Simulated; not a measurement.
Records of electronic-structure calculations. Some values are withheld and marked by numbers in brackets.

```
CaMgZnAs2 (built on the sites of a database entry of CaZn2As2): phonons and vibr
1.0
     4.27591    0.00000    0.00000
    -2.13795    3.70305    0.00000
     0.00000    0.00000    7.08713
Ca Mg Zn As
1 1 1 2
Direct
  0.00000 0.00000 0.00114
  0.33333 0.66667 0.62758
  0.66667 0.33333 0.37020
  0.33333 0.66667 0.25234
  0.66667 0.33333 0.74873
# method: DFT PBE, scalar-relativistic, plane waves, norm-conserving pseudopotentials
# program: unnamed code
# settings of one run: cutoff 1142.88 eV, 6×6×4 k-mesh, 2×2×1 q-mesh, fixed occupations, PAW set nc
# cost: 4 runs, 23 min in all on 8 threads of Arm Neoverse N1, shared host (the runs of this entry)
# notes: The structure was built from a prototype and need not be the compound’s stable phase. The program’s warnings: phonon interpolation lacks quadrupole term. The q mesh is too sparse to interpolate, so only the solved wavevectors are given. The program warns that the interpolation holds no quadrupole term, so branches close to Γ can be off in this crystal. The starting cell was built on a prototype and not taken from a measurement, so the phase need not exist. With the field response the log warns that the k mesh is coarse for the force constants too, so the frequencies may not be converged. [rest of the remark cut]
# space group after relaxation (within 0.01 Å): P3m1
# volume per atom: 22.4 Å³
# gap on the k-mesh: 0.646 eV
# highest optical mode at the zone centre (no LO-TO term): [1]
# top of the zone-centre spectrum with the field: 294 cm⁻¹
# lowest optical zone-centre mode: 91.2 cm⁻¹
# mean high-frequency dielectric constant: 11.3
# mean static dielectric constant: 19.7
# largest Born charge (third of the trace): -3.25 e
# lowest mode on the q mesh (acoustic modes at Γ apart): 71.7 cm⁻¹
# imaginary modes on the 2×2×1 q mesh: none
```

Fill in the bracketed values.

[1] highest optical mode at the zone centre (no LO-TO term) (CaMgZnAs2 (built on the sites of a database entry of CaZn2As2)): 283 cm⁻¹. Without the field, the optical modes at Γ span 91 to 283 cm⁻¹.

[Logs are printed without paths, hosts, clocks, repeated set-up lines and the standing remarks that a program may print on its own settings, such as how far it seeks lower states.]

[Hosts, paths, dates, database ids (printed as entryN), source tags and the programs' standing remarks are cut or masked in the printed files.]
